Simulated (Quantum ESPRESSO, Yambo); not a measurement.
An input for Quantum ESPRESSO 7.5 (ZrSeS (1T monolayer (Janus))):

```
&control
  calculation = 'bands'
  prefix = 'x'
  outdir = 'o'
  pseudo_dir = 'pseudo'
/
&system
  ibrav = 0
  nat = 3
  ntyp = 3
  ecutwfc = 78.0
  nbnd = 46
  force_symmorphic = .true.
  noncolin = .true.
  lspinorb = .true.
/
&electrons
  conv_thr = 1e-9
  electron_maxstep = 80
  diago_full_acc = .true.
  diago_thr_init = 5e-6
/
ATOMIC_SPECIES
  Zr 91.224 Zr.upf
  S 32.06 S.upf
  Se 78.971 Se.upf
CELL_PARAMETERS angstrom
  3.7479511334 0.0000000002 0.0000000000
  -1.8739755668 3.2458208936 0.0000000000
  0.0000000000 0.0000000000 16.0000000000
ATOMIC_POSITIONS crystal
  Zr 0.0000000000 0.0000000000 0.5051880381
  S 0.3333333333 0.6666666667 0.5917511271
  Se 0.6666666667 0.3333333333 0.4030608348
K_POINTS crystal
  25
  0.00000000 0.00000000 0.00000000 1
  0.06250000 0.00000000 0.00000000 1
  0.12500000 0.00000000 0.00000000 1
  0.18750000 0.00000000 0.00000000 1
  0.25000000 0.00000000 0.00000000 1
  0.31250000 0.00000000 0.00000000 1
  0.37500000 0.00000000 0.00000000 1
  0.43750000 0.00000000 0.00000000 1
  0.50000000 0.00000000 0.00000000 1
  0.47916667 0.04166667 0.00000000 1
  0.45833333 0.08333333 0.00000000 1
  0.43750000 0.12500000 0.00000000 1
  0.41666666 0.16666666 0.00000000 1
  0.39583333 0.20833333 0.00000000 1
  0.37500000 0.25000000 0.00000000 1
  0.35416666 0.29166666 0.00000000 1
  0.33333333 0.33333333 0.00000000 1
  0.29166666 0.29166666 0.00000000 1
  0.25000000 0.25000000 0.00000000 1
  0.20833333 0.20833333 0.00000000 1
  0.16666666 0.16666666 0.00000000 1
  0.12500000 0.12500000 0.00000000 1
  0.08333333 0.08333333 0.00000000 1
  0.04166667 0.04166667 0.00000000 1
  0.00000000 0.00000000 0.00000000 1
```

```sh
OMP_NUM_THREADS=1 mpirun -n 4 pw.x -nk 4 -in pw.in > pw.out
```

Question: How long will it take on 4 MPI ranks of Arm Neoverse V2, shared host, and how much memory?

It took 56 s; on shared hardware allow 28 s to 1.9 min. Peak host memory was 0.97 GiB.

[Paths, hosts, dates, memory and timing lines, banners, echoed tables and standing remarks are left out of the program output.]

[Logs are printed without paths, hosts, clocks, repeated set-up lines and the standing remarks that a program may print on its own settings, such as how far it seeks lower states.]

[Runs of the session that timed out or met a known fault of the program may be left out.]

[Hosts, paths, dates, database ids (printed as entryN), source tags and the programs' standing remarks are cut or masked in the printed files.]
